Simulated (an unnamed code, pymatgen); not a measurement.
**An unknown phase: cell and symmetry from its lines**

The list is the powder pattern of one crystalline phase, taken with Cu Kα1 X-rays, λ = 1.54056 Å. Its formula is Na2IF.

The pattern is calculated, not measured: kinematic powder X-ray diffraction, neutral independent atoms without anomalous dispersion, Lorentz-polarisation factor of an unpolarised beam without monochromator (pymatgen; no thermal factor). In this Laue class inequivalent planes fall at the same angle; a line is named by one strong member, which may differ between radiations. Listed are lines of intensity 2 or more between 5° and 90°.

| 2θ (°) | d (Å) | I |
| --- | --- | --- |
| 13.413 | 6.5960 | 51.9 |
| 25.905 | 3.4366 | 57.4 |
| 27.013 | 3.2980 | 17.4 |
| 27.073 | 3.2909 | 40.0 |
| 31.344 | 2.8515 | 100.0 |
| 34.230 | 2.6174 | 41.2 |
| 41.016 | 2.1987 | 10.3 |
| 41.057 | 2.1966 | 6.0 |
| 44.879 | 2.0180 | 28.8 |
| 44.956 | 2.0147 | 38.0 |
| 47.127 | 1.9268 | 13.9 |
| 52.615 | 1.7380 | 8.3 |
| 53.166 | 1.7213 | 10.8 |
| 53.234 | 1.7193 | 15.0 |
| 53.268 | 1.7183 | 5.8 |
| 55.695 | 1.6490 | 3.6 |
| 55.826 | 1.6454 | 17.9 |
| 57.694 | 1.5965 | 9.2 |
| 62.472 | 1.4854 | 17.6 |
| 65.402 | 1.4258 | 8.8 |
| 67.021 | 1.3952 | 7.3 |
| 71.650 | 1.3160 | 6.8 |
| 72.027 | 1.3100 | 5.9 |
| 72.113 | 1.3087 | 4.2 |
| 72.198 | 1.3074 | 4.8 |
| 74.261 | 1.2761 | 8.8 |
| 74.374 | 1.2744 | 14.5 |
| 75.990 | 1.2513 | 8.2 |
| 80.250 | 1.1952 | 2.2 |
| 82.719 | 1.1657 | 2.4 |
| 82.883 | 1.1638 | 8.8 |
| 82.938 | 1.1632 | 5.7 |
| 84.374 | 1.1470 | 3.9 |
| 84.510 | 1.1455 | 3.0 |
| 88.469 | 1.1042 | 3.1 |
| 89.071 | 1.0983 | 3.5 |
| 89.152 | 1.0975 | 5.1 |
| 89.206 | 1.0970 | 3.7 |

Q: What are the crystal system, the lattice parameters and the possible space groups?

The lines index on hexagonal axes, where 1/d² = 4(h² + hk + k²)/(3a²) + l²/c². Least squares over the listed lines gives 4/(3a²) = 0.082121 and 1/c² = 0.002554 Å⁻².

```
2θ (°)  1/d² obs     hkl  1/d² calc
13.413   0.02299     003    0.02298
25.905   0.08467     101    0.08467
27.013   0.09194     006    0.09194
27.073   0.09234     012    0.09234
31.344   0.12298     104    0.12298
34.230   0.14597     015    0.14597
41.016   0.20686     009    0.20686
41.057   0.20726     107    0.20726
44.879   0.24556     018    0.24557
44.956   0.24636     110    0.24636
47.127   0.26935     113    0.26935
52.615   0.33104     021    0.33104
53.166   0.33750  1 0 10    0.33750
53.234   0.33830     116    0.33830
53.268   0.33870     202    0.33870
55.695   0.36776  0 0 12    0.36775
55.826   0.36935     024    0.36935
57.694   0.39233     205    0.39233
62.472   0.45322     119    0.45322
65.402   0.49193     208    0.49193
67.021   0.51371  1 0 13    0.51372
71.650   0.57740     211    0.57740
72.027   0.58267  0 1 14    0.58267
72.113   0.58387  0 2 10    0.58387
72.198   0.58506     122    0.58506
74.261   0.61411  1 1 12    0.61411
74.374   0.61571     214    0.61571
75.990   0.63869     125    0.63869
80.250   0.69999     217    0.69999
82.719   0.73590  1 0 16    0.73590
82.883   0.73829     128    0.73829
82.938   0.73910     300    0.73909
84.374   0.76009  0 2 13    0.76008
84.510   0.76208     303    0.76207
88.469   0.82018  0 1 17    0.82018
89.071   0.82904  2 0 14    0.82904
89.152   0.83023  2 1 10    0.83023
89.206   0.83102     306    0.83103
```

Cell: a = 4.0294 Å, c = 19.7881 Å; volume 278.2 Å³.

All indices obey -h+k+l=3n, so the lattice is rhombohedrally centred (R). The space group sets no further condition on zones or rows. Absences alone leave R3, R-3, R32, R3m and R-3m; intensities must choose among them.

In the model, 3 formula units of Na2IF fill the cell, 23.2 Å³ a site, density 3.44 g/cm³.

The structure behind the pattern is Na₂IF in R-3m (no. 166):

| site | atom | x | y | z |
| --- | --- | --- | --- | --- |
| 3a | I | 0 | 0 | 0 |
| 6c | Na | 0 | 0 | 0.7714 |
| 3b | F | 2/3 | 1/3 | 5/6 |

A made-up structure: cell and coordinates come from a PBE relaxation of a made-up starting structure.

What the underlying runs cost (Na2IF), all on 4 threads of Arm Neoverse V1, shared host:

| program | run | level | atoms | k-mesh | cutoff | wall time |
| --- | --- | --- | --- | --- | --- | --- |
| pymatgen | X-ray powder pattern | – | – | – | – | 1.4 s |
| unnamed code | cell relaxation | PBE | 4 | 8×8×8 | 420 eV | 20 s |

[Logs are printed without paths, hosts, clocks, repeated set-up lines and the standing remarks that a program may print on its own settings, such as how far it seeks lower states.]

[A formula made up here can match a known compound.]
